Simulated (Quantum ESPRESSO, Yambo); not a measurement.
# A GW chain in Yambo: PbClF (1T monolayer (Janus)), part 2 of 2

Aim: the G0W0 gap of PbClF (1T monolayer (Janus)) on PBE, step by step.

Quantum ESPRESSO 7.5 and Yambo 5.3.0; PBE and many-body steps on it, plane waves. Known limits of the many-body steps: not at the basis limit; no spin-orbit coupling.

So far. Step 3 (Bands along the symmetry lines): The gap is 3.595 eV, as in the run before at this level. Step 4 (Empty states on the mesh, 9×9×1 mesh, 126 bands): On this mesh the gap is 3.596 eV.

### Step 5. Conversion and set-up

This step: Yambo 5.3.0; conversion and set-up on PBE, plane waves, norm-conserving pseudopotentials.

The states are converted to the many-body program's format and the q mesh is built.

Started as:

```console
$ (cd o/x.save; p2y > p2y.log; mv SAVE ../..); yambo > setup.log
```

Log:

```text
 Yambo, version 5.3.0

 [02] CORE Variables Setup
 =========================

  [02.01] Unit cells
  ==================

  Cell kind             :  HCP
  Atoms in the cell     :  Pb  F  Cl
  number of Pb atoms    :  1
  number of F  atoms    :  1
  number of Cl atoms    :  1

  List of atomic masses
  Mass of Pb    :  207.2000
  Mass of F     :  18.99800
  Mass of Cl    :  35.45000

  List of atomic coordinates    : [cc]
  Pb1       :   0.00000   0.00000  13.75343  order 1
  F1       : -0.57251E-09   4.4287       15.413      order 2
  Cl1       :   3.83539   2.21436  10.51812  order 3

  Alat factors          :   7.67077   6.64308  26.45617 [a.u.]
  Direct lattice volume :   1348.14    [a.u.]
  Direct lattice vectors:  A[ 1 ]  A[ 2 ]  A[ 3 ]
   A[ 1 ]:   1.0000      0.28447E-10   0.0000      [iru]
    7.6708      0.18897E-09   0.0000      [cc]
   A[ 2 ]: -0.500000  1.000000  0.000000  [iru]
  -3.835385  6.643082  0.000000  [cc]
   A[ 3 ]:  0.000000  0.000000  1.000000  [iru]
    0.00000   0.00000  26.45617  [cc]

  Recip. lattice volume :  0.183994 [a.u.]
  Recip. lattice vectors:  B[ 1 ]  B[ 2 ]  B[ 3 ]
   B[ 1 ]:  1.000000  0.500000  0.000000  [iku]
   0.819107  0.472912 -0.000000  [cc]
   B[ 2 ]: -0.28447E-10   1.0000       0.0000      [iku]
  -0.23301E-10  0.94582       0.0000      [cc]
   B[ 3 ]:  0.000000  0.000000  1.000000  [iku]
   0.000000 -0.000000  0.237494  [cc]

  [02.02] Symmetries
  ==================

  Inversion symmetry    : yes
  Spatial inversion     : no
  Inversion index       :   7
  K-space Time-reversal : yes
  Magnetic symmetries   : no
  Time-reversal derived K-space symmetries:   7  12
  Group table correct   : yes
  Symmetries units      :  [cc]

   [S  1]:   1.0000      0.12548E-26   0.0000     -0.66686E-16   1.0000       0.0000       0.0000       0.0000       1.0000
   [S  2]: -0.500000  0.866025  0.000000 -0.866025 -0.500000  0.000000  0.000000  0.000000  1.000000
   [S  3]: -0.500000 -0.866025  0.000000  0.866025 -0.500000  0.000000  0.000000  0.000000  1.000000
   [S  4]:  -1.0000     -0.49271E-10   0.0000     -0.85339E-10   1.0000       0.0000       0.0000       0.0000       1.0000
   [S  5]:  0.500000  0.866025  0.000000  0.866025 -0.500000  0.000000  0.000000  0.000000  1.000000
   [S  6]:  0.500000 -0.866025  0.000000 -0.866025 -0.500000  0.000000  0.000000  0.000000  1.000000
   [S* 7]:  -1.0000     -0.12548E-26  -0.0000      0.66686E-16  -1.0000      -0.0000      -0.0000      -0.0000      -1.0000
   [S* 8]:  0.500000 -0.866025 -0.000000  0.866025  0.500000 -0.000000 -0.000000 -0.000000 -1.000000
   [S* 9]:  0.500000  0.866025 -0.000000 -0.866025  0.500000 -0.000000 -0.000000 -0.000000 -1.000000
   [S*10]:   1.0000      0.49271E-10  -0.0000      0.85339E-10  -1.0000      -0.0000      -0.0000      -0.0000      -1.0000
   [S*11]: -0.500000 -0.866025 -0.000000 -0.866025  0.500000 -0.000000 -0.000000 -0.000000 -1.000000
[...]
WF components:  15135
  K [ 3]         [rlu]: -0.54937E-27  0.22222       0.0000
         WF components:  15092
[...]
K [ 8]         [rlu]:  0.111111  0.333333  0.000000
[...]
K [ 9]         [rlu]:  0.111111  0.444444  0.000000
[...]
K [10]         [rlu]:  0.222222  0.222222  0.000000
[...]
K [11]         [rlu]:  0.222222  0.333333  0.000000
         WF components:  15079
  K [12]         [rlu]:  0.333333  0.333333  0.000000
         WF components:  15066

  [02.05] Energies & Occupations
  ==============================

  [X] === General ===
  [X] Electronic Temperature                        :  0.000000  0.000000 [eV K]
  [X] Bosonic    Temperature                        :  0.000000  0.000000 [eV K]
  [X] Finite Temperature mode                       : no
  [X] El. density                                   :  0.18020E+24 [cm-3]
  [X] Fermi Level                                   : -2.901282 [eV]

  [X] === Gaps and Widths ===
  [X] Conduction Band Min                           :  3.595503 [eV]
  [X] Valence Band Max                              :  0.000000 [eV]
  [X] Filled Bands                                  :  18
  [X] Empty Bands                                   :   19  126
  [X] Direct Gap                                    :  4.125603 [eV]
  [X] Direct Gap localized at k                     :  1
  [X] Indirect Gap                                  :  3.595503 [eV]
  [X] Indirect Gap between kpts                     :  12   1
  [X] Last valence band width                       :  0.530100 [eV]
  [X] 1st conduction band width                     :  1.601466 [eV]

  E @ K [ 1]:  [eV]
  -137.9374  -79.6528  -79.6174  -79.6174  -20.9068  -15.0465  -15.0465  -15.0431
[...]
occ @ K [ 1]
[...]
E @ K [ 2]:  [eV]
[...]
occ @ K [ 2]
[...]
E @ K [ 3]:  [eV]
[...]
occ @ K [ 3]
[...]
E @ K [ 8]:  [eV]
[...]
occ @ K [ 8]
[...]
E @ K [ 9]:  [eV]
[...]
occ @ K [ 9]
[...]
E @ K [10]:  [eV]
[...]
occ @ K [10]
[...]
E @ K [11]:  [eV]
[...]
occ @ K [11]
[...]
E @ K [12]:  [eV]
[...]
occ @ K [12]
[...]
0.000000  0.000000  0.000000  0.000000  0.000000  0.000000  0.000000  0.000000
   0.000000  0.000000  0.000000  0.000000  0.000000  0.000000  0.000000  0.000000

 [03] Transferred momenta grid and indexing
 ==========================================

 IBZ Q-points                                      :  12
 BZ  Q-points                                      :   81

 K/Q-points units:
 rlu = crystal or reduced units; cc = cartesian coordinates; iku = interal k-units

 Q [ 1]         [rlu]:  0.000000  0.000000  0.000000
 Q [ 2]         [rlu]: -0.85559E-17  0.11111       0.0000
 Q [ 3]         [rlu]: -0.17112E-16  0.22222       0.0000
[...]
Q [ 8]         [rlu]:  0.111111  0.333333  0.000000
 Q [ 9]         [rlu]:  0.111111  0.444444  0.000000
 Q [10]         [rlu]:  0.222222  0.222222  0.000000
 Q [11]         [rlu]:  0.222222  0.333333  0.000000
 Q [12]         [rlu]:  0.333333  0.333333  0.000000

  [03.01] X indexes
  =================

   [03.01.01] Sigma indexes
   ========================

 [06] Game Over & Game summary
```

### Step 6. Screening and self-energy, 9×9×1 mesh, 126 bands, screening to 108.8 eV

G0W0 replaces the xc potential by the self-energy, built once from these orbitals. Only a window of levels is corrected, while the sums run over the empty bands that the input names.

This step: G0W0 on PBE, plane waves, norm-conserving pseudopotentials.

The input, gw1.in:

```
HF_and_locXC
gw0
dyson
ppa
em1d
rim_cut
rim_w
RandQpts= 3000000
RandGvec= 100 RL
CUTGeo= "slab z"
RandGvecW= 9 RL
EXXRLvcs= 76 Ry
VXCRLvcs= 304 Ry
Chimod= "HARTREE"
% BndsRnXp
 1 | 126 |
%
NGsBlkXp= 8 Ry
% LongDrXp
 1 | 1 | 0 |
%
% GbndRnge
 1 | 126 |
%
DysSolver= "n"
ExtendOut
PPAPntXp= 27.21138 eV
% QPkrange
 12 | 12 | 17 | 20 |
 1 | 1 | 17 | 20 |
%
```

Started as:

```console
$ OMP_NUM_THREADS=1 mpirun -n 4 yambo -F gw1.in -J gw1 -C gw1 > gw1.log
```

Log:

```text
 Yambo, version 5.3.0

 [02] CORE Variables Setup
 =========================

  [... cell, symmetries and grids as in the set-up ...]

  [02.05] Energies & Occupations
  ==============================

  [X] === General ===
  [X] Electronic Temperature                        :  0.000000  0.000000 [eV K]
  [X] Bosonic    Temperature                        :  0.000000  0.000000 [eV K]
  [X] Finite Temperature mode                       : no
  [X] El. density                                   :  0.18020E+24 [cm-3]
  [X] Fermi Level                                   : -2.901282 [eV]

  [X] === Gaps and Widths ===
  [X] Conduction Band Min                           :  3.595503 [eV]
  [X] Valence Band Max                              :  0.000000 [eV]
  [X] Filled Bands                                  :  18
  [X] Empty Bands                                   :   19  126
  [X] Direct Gap                                    :  4.125603 [eV]
  [X] Direct Gap localized at k                     :  1
  [X] Indirect Gap                                  :  3.595503 [eV]
  [X] Indirect Gap between kpts                     :  12   1
  [X] Last valence band width                       :  0.530100 [eV]
  [X] 1st conduction band width                     :  1.601466 [eV]

 [03] Transferred momenta grid and indexing
 ==========================================

 IBZ Q-points                                      :  12
 BZ  Q-points                                      :   81

 K/Q-points units:
 rlu = crystal or reduced units; cc = cartesian coordinates; iku = interal k-units

 Q [ 1]         [rlu]:  0.000000  0.000000  0.000000
 Q [ 2]         [rlu]: -0.85559E-17  0.11111       0.0000
 Q [ 3]         [rlu]: -0.17112E-16  0.22222       0.0000
 Q [ 4]         [rlu]: -0.25668E-16  0.33333       0.0000
 Q [ 5]         [rlu]: -0.34223E-16  0.44444       0.0000
 Q [ 6]         [rlu]:  0.111111  0.111111  0.000000
 Q [ 7]         [rlu]:  0.111111  0.222222  0.000000
 Q [ 8]         [rlu]:  0.111111  0.333333  0.000000
 Q [ 9]         [rlu]:  0.111111  0.444444  0.000000
 Q [10]         [rlu]:  0.222222  0.222222  0.000000
 Q [11]         [rlu]:  0.222222  0.333333  0.000000
 Q [12]         [rlu]:  0.333333  0.333333  0.000000

 [04] Coloumb potential Random Integration (RIM)
 ===============================================

 Performing RIM of v_slab

  [04.01] RIM initialization
  ==========================

  * Diagonal components only detected *

  8 x (sBL volume)        :  0.018172 [a.u.]
  sBZ random points       :  3000000
  Points outside the sBZ  :  24000829
  RL volume               :  0.183994 [a.u.]
  Integrated volume       :  0.183988 [a.u.]

  [04.02] RIM integrals
  =====================

  Gamma point sphere radius             :  0.024676 [a.u.]
  Points outside the sphere             :  2398884
  [Int_sBZ(q=0) 1/q^2]*(Vol_sBZ)^(-1/3) =:  6.979019
                                 should be <:  7.795600

  Summary of Coulomb integrals for non-metallic bands |Q|[au] RIM/Bare

  Q [1] 0.100000E-4 0.895251 * Q [2] 0.105092 0.807366
  Q [6] 0.182024 0.939633 * Q [3] 0.210183 0.962384
  Q [7] 0.278046 0.991180 * Q [4] 0.315275 0.998017
  Q [10] 0.364048 1.002550 * Q [8] 0.378913 1.003247
  Q [5] 0.420366 1.004359 * Q [11] 0.458083 1.004700
  Q [9] 0.481590 1.004673 * Q [12] 0.546072 1.004306
  Non-periodic chartesian directions : none
  Optical renormalization            :  26.45617 [au]
  Polarizability dimension           : length

 [05] Coloumb potential CutOffslab
 =================================

 Cut directionsZ
 Slab Cutoff:Z
 Symmetry test passed : yes

 [06] Dipoles
 ============

  [06.01] Setup: observables and procedures
  =========================================

  [WARNING] [x,Vnl] slows the Dipoles computation. To neglect it rename the ns.kb_pp file

 [07] Dynamic Dielectric Matrix (PPA)
 ====================================

 [WR./gw1//ndb.pp]---------------------------------------------------------------
  Brillouin Zone Q/K grids (IBZ/BZ)                :   12   81   12   81
  RL vectors                                       :  17993 [WF]
  Coulomb cutoff potential                         : slab z
  Electronic Temperature                           :  0.000000 [K]
  Bosonic    Temperature                           :  0.000000 [K]
  PPA    diel. fun.  energies                      : Perdew, Burke & Ernzerhof(X)+Perdew, Burke & Ernzerhof(C)
  wavefunctions                                    : Perdew, Burke & Ernzerhof(X)+Perdew, Burke & Ernzerhof(C)
  Global Gauge                                     : length
  X matrix size                                    :   515
  X band range                                     :    1  126
  X e/h energy range                               : -1.000000 -1.000000 [eV]
  X Time ordering                                  : R
  X Hxc Kernel                                     : HARTREE
  X Drude frequency                                :  0.000000  0.000000
  X poles                                          :  100.0000 [o/o]
  RL vectors in the sum                            :  17993
  [r,Vnl] included                                 : yes
  Field direction                                  :  0.707107E-5  0.707107E-5   0.00000
  BZ energy Double Grid                            : no
  BZ energy DbGd points                            : 0
  BZ Q point size factor                           : -1.000000
  X Optical Averaged directions                    : none

 [08] Local Exchange-Correlation + Non-Local Fock
 ================================================

 [VXC] Plane waves :  120711
 [EXS] Plane waves :  15109

 QP @ state[ 1 ] K range:  1  1
 QP @ state[ 1 ] b range:  17  20
 QP @ state[ 2 ] K range:  12  12
 QP @ state[ 2 ] b range:  17  20

 [xc] Functional : Perdew, Burke & Ernzerhof(X)+Perdew, Burke & Ernzerhof(C)
 [xc] LIBXC used to calculate xc functional
  PP Number of Atomic Species                      :  3
  NLCC RL compoments                               :  120711
  PP Number of Atomic Species                      :  3
  NLCC RL compoments                               :  120711

 [xc] E_xc :  -23.44879 [Ha]
      E_xc :  -46.89758 [Ry]

  Local XC kind (lXC) : Perdew, Burke & Ernzerhof(X)+Perdew, Burke & Ernzerhof(C)
  Non-Local XC kind (nlXC) : Hartree-Fock

  Corrections @ K [1] :  [eV]
 <17|nlXC|17> = -18.68348 -0.33933E-17 <17|lXC|17> = -14.36267 -0.37877E-35
 <18|nlXC|18> = -17.66014  0.10062E-16 <18|lXC|18> = -13.82997 -0.94408E-16
 <19|nlXC|19> = -6.138010 -0.18867E-18 <19|lXC|19> = -9.756328  0.91744E-31
 <20|nlXC|20> = -7.242066  0.73825E-18 <20|lXC|20> = -11.89460 -0.23602E-16

  Corrections @ K [12] :  [eV]
 <17|nlXC|17> = -20.27882  0.10348E-16 <17|lXC|17> = -15.41259  0.13788E-32
 <18|nlXC|18> = -21.34923 -0.11170E-18 <18|lXC|18> = -17.39870 -0.66086E-15
 <19|nlXC|19> = -8.024223  0.68687E-18 <19|lXC|19> = -12.07899  0.94408E-16
 <20|nlXC|20> = -7.255549  0.33710E-18 <20|lXC|20> = -11.43648  0.94408E-16

  [08.01] Hartree-Fock occupations report
  =======================================

  [Hartree-Fock] === General ===
  [Hartree-Fock] Electronic Temperature             :  0.000000  0.000000 [eV K]
  [Hartree-Fock] Bosonic    Temperature             :  0.000000  0.000000 [eV K]
  [Hartree-Fock] Finite Temperature mode            : no
  [Hartree-Fock] El. density                        :  0.18020E+24 [cm-3]
  [Hartree-Fock] Fermi Level                        : -2.901282 [eV]

  [Hartree-Fock] === Gaps and Widths ===
  [Hartree-Fock] Conduction Band Min                :  3.797566 [eV]
  [Hartree-Fock] Valence Band Max                   : -0.064413 [eV]
  [Hartree-Fock] Filled Bands                       :  18
  [Hartree-Fock] Empty Bands                        :   19  126
  [Hartree-Fock] Direct Gap                         :  4.191246 [eV]
  [Hartree-Fock] Direct Gap localized at k          :  2
  [Hartree-Fock] Indirect Gap                       :  3.861979 [eV]
  [Hartree-Fock] Indirect Gap between kpts          :  11   2
  [Hartree-Fock] Last valence band width            :  4.295850 [eV]
  [Hartree-Fock] 1st conduction band width          :  5.454171 [eV]

 [09] Dyson equation: Newton solver
 ==================================

  [09.01] RIM-W interpolation
  ===========================

  [WARNING] RIM-W works only for 2D semiconductors with slab cutoff
  Found compatible q grid: 2D
  q_min[ 1 ]:  0.11111      0.26376E-11   0.0000     [rlu]
   0.111111  0.055556  0.000000 [iku]
  q_min[ 2 ]:  0.85559E-17  0.11111       0.0000     [rlu]
  -0.31607E-11  0.11111       0.0000     [iku]
  G-vectors :  13
  G-vectors loaded:  138
  Number of interpolated frequencies:  2

  Evaluating coefficients q = 0
  Evaluating coefficients q = 0

  [09.02] RIM-W integrals
  =======================

  8 x (sBL volume)        :  0.018172 [a.u.]
  sBZ random points       :  3000000
  Points outside the sBZ  :  24000829
  RL volume               :  0.183994 [a.u.]
  Integrated volume       :  0.183988 [a.u.]

  [09.03] RIM integrals
  =====================

  Comparison between head Wc = W - v averages: < Wc > [au] RIM-W/RIM

   < -Wc [Q = 1] > 0.901342E-2 0.625196E-5 * < -Wc [Q = 2] > 0.003174 0.003128
   < -Wc [Q = 3] > 0.875778E-3 0.869864E-3 * < -Wc [Q = 4] > 0.348648E-3 0.346466E-3
   < -Wc [Q = 5] > 0.169878E-3 0.169078E-3 * < -Wc [Q = 6] > 0.001180 0.001172
   < -Wc [Q = 7] > 0.470440E-3 0.467694E-3 * < -Wc [Q = 8] > 0.221710E-3 0.220684E-3
   < -Wc [Q = 9] > 0.119020E-3 0.118621E-3 * < -Wc [Q = 10] > 0.245663E-3 0.244580E-3
   < -Wc [Q = 11] > 0.135971E-3 0.135518E-3 * < -Wc [Q = 12] > 0.844084E-4 0.841794E-4

  Comparison between head Wc = W - v averages: < Wc > [au] RIM-W/RIM

   < -Wc [G = 1,G`=0] > 0.901342E-2 0.625196E-5 * < -Wc [G = 2,G`=0] >-0.511169E-3  0.00000
   < -Wc [G = 3,G`=0] >-0.511125E-3  0.00000 * < -Wc [G = 4,G`=0] > 0.524334E-5  0.00000
   < -Wc [G = 5,G`=0] > 0.524007E-5  0.00000 * < -Wc [G = 6,G`=0] > 0.264774E-4  0.00000
   < -Wc [G = 7,G`=0] > 0.264841E-4  0.00000 * < -Wc [G = 8,G`=0] >-0.211572E-6  0.00000
   < -Wc [G = 9,G`=0] >-0.123692E-5  0.00000 * < -Wc [G = 10,G`=0] >-0.218662E-6  0.00000
   < -Wc [G = 11,G`=0] >-0.195975E-6  0.00000 * < -Wc [G = 12,G`=0] >-0.124770E-5  0.00000
   < -Wc [G = 13,G`=0] >-0.201819E-6  0.00000

 [10] G0W0 (W PPA)
 =================

 [  GW  ] Bands range     :    1  126
 [GW/PPA] G damping       :  0.100000 [eV]

 QP @ state[ 1 ] K range:  1  1
 QP @ state[ 1 ] b range:  17  20
 QP @ state[ 2 ] K range:  12  12
 QP @ state[ 2 ] b range:  17  20

  Sc/G bands                                       :    1  126
  Sc/G damping                                     :  0.100000 ev
  Sc bands terminator                              : no
  Sx RL components                                 :  15109

  QP @ state[ 1 ] K range                          :  1  1
  QP @ state[ 1 ] b range                          :  17  20
  QP @ state[ 2 ] K range                          :  12  12
  QP @ state[ 2 ] b range                          :  17  20
  GF energies kind                                 : Perdew, Burke & Ernzerhof(X)+Perdew, Burke & Ernzerhof(C)
  GF WF`s kind                                     : Perdew, Burke & Ernzerhof(X)+Perdew, Burke & Ernzerhof(C)
  Xs energies kind                                 : Perdew, Burke & Ernzerhof(X)+Perdew, Burke & Ernzerhof(C)
  Xs WF`s kind                                     : Perdew, Burke & Ernzerhof(X)+Perdew, Burke & Ernzerhof(C)

 [14] Game Over & Game summary
```

Numbers from this step:

| Property | Result |
| --- | --- |
| G0W0 gap on the points computed | 6.026 eV |
| starting gap on the mesh | 3.596 eV |
| k of the valence top | 0.3333, 0.3333, 0 |
| k of the conduction bottom | 0, 0, 0 |
| least direct G0W0 gap on the computed points | 6.856 eV |
| Z at the valence top | 0.7993 |
| Z at the conduction bottom | 0.8566 |

The gap on the mesh goes from 3.60 eV to 6.03 eV, a correction of +2.43 eV.

Limits: finite bands, cutoff and mesh; no spin-orbit coupling. v1 is the top filled band, c1 the lowest empty one. Levels before and after the correction, in eV, zero at the valence-band top of each column:

|  | conduction bottom | valence top |
| --- | --- | --- |
| Kohn-Sham | 3.60 | 0.00 |
| G0W0 | 6.03 | 0.00 |

|  | level | energy (eV) |
| --- | --- | --- |
| Kohn-Sham | Γ v2 | -0.768 |
| Kohn-Sham | Γ v1 | -0.530 |
| Kohn-Sham | Γ c1 | 3.595 |
| Kohn-Sham | Γ c2 | 6.403 |
| Kohn-Sham | (0.333 0.333 0) v2 | -1.079 |
| Kohn-Sham | (0.333 0.333 0) v1 | 0.000 |
| Kohn-Sham | (0.333 0.333 0) c1 | 5.197 |
| Kohn-Sham | (0.333 0.333 0) c2 | 5.506 |
| G0W0 | Γ v2 | -1.069 |
| G0W0 | Γ v1 | -0.830 |
| G0W0 | Γ c1 | 6.026 |
| G0W0 | Γ c2 | 9.358 |
| G0W0 | (0.333 0.333 0) v2 | -1.407 |
| G0W0 | (0.333 0.333 0) v1 | 0.000 |
| G0W0 | (0.333 0.333 0) c1 | 7.952 |
| G0W0 | (0.333 0.333 0) c2 | 8.311 |

### Step 7. Where the time went

Times are wall times on the hardware named with each run, good to a factor of about two.

| step | time | memory (GiB) |
| --- | --- | --- |
| ground state | 18 s | 0.61 |
| bands along the symmetry lines | 10 s | 0.48 |
| empty states on the mesh | 54 s | 0.98 |

### Step 8. Summary of results

| Item | Value |
| --- | --- |
| PBE gap | 3.60 eV, indirect |
| G0W0 gap on the mesh | 6.03 eV |
| GW settings | 9×9×1 mesh, 126 bands, screening to 108.8 eV, Godby-Needs plasmon pole |
| known limits | not at the basis limit; no spin-orbit coupling |

In words: G0W0 moves the gap on the mesh from 3.60 eV to 6.03 eV (+2.43 eV), with Z of 0.80 and 0.86 at the edges. Only 2 of the mesh's irreducible points were corrected, so a valley elsewhere could overtake. The dearest step here is «screening and self-energy». Bands and cutoff are finite, so the gap is not at the basis limit. The miss can reach some tenths of an eV and take either sign; the mesh is an error of its own. In the G0W0 run levels were corrected at 2 k points alone, so a gap called «on the mesh» is the least over those, and an edge elsewhere would be missed. Where an edge is built on 6p states of lead, bismuth or thallium, scalar-relativistic gaps usually stand too wide, by a few tenths to over one eV. The many-body steps are scalar-relativistic: spin-orbit coupling is not in them.

[Paths, hosts, dates, memory and timing lines, banners, echoed tables and standing remarks are left out of the program output.]

[Logs are printed without paths, hosts, clocks, repeated set-up lines and the standing remarks that a program may print on its own settings, such as how far it seeks lower states.]

[Runs of the session that timed out or met a known fault of the program may be left out.]

[Hosts, paths, dates, database ids (printed as entryN), source tags and the programs' standing remarks are cut or masked in the printed files.]
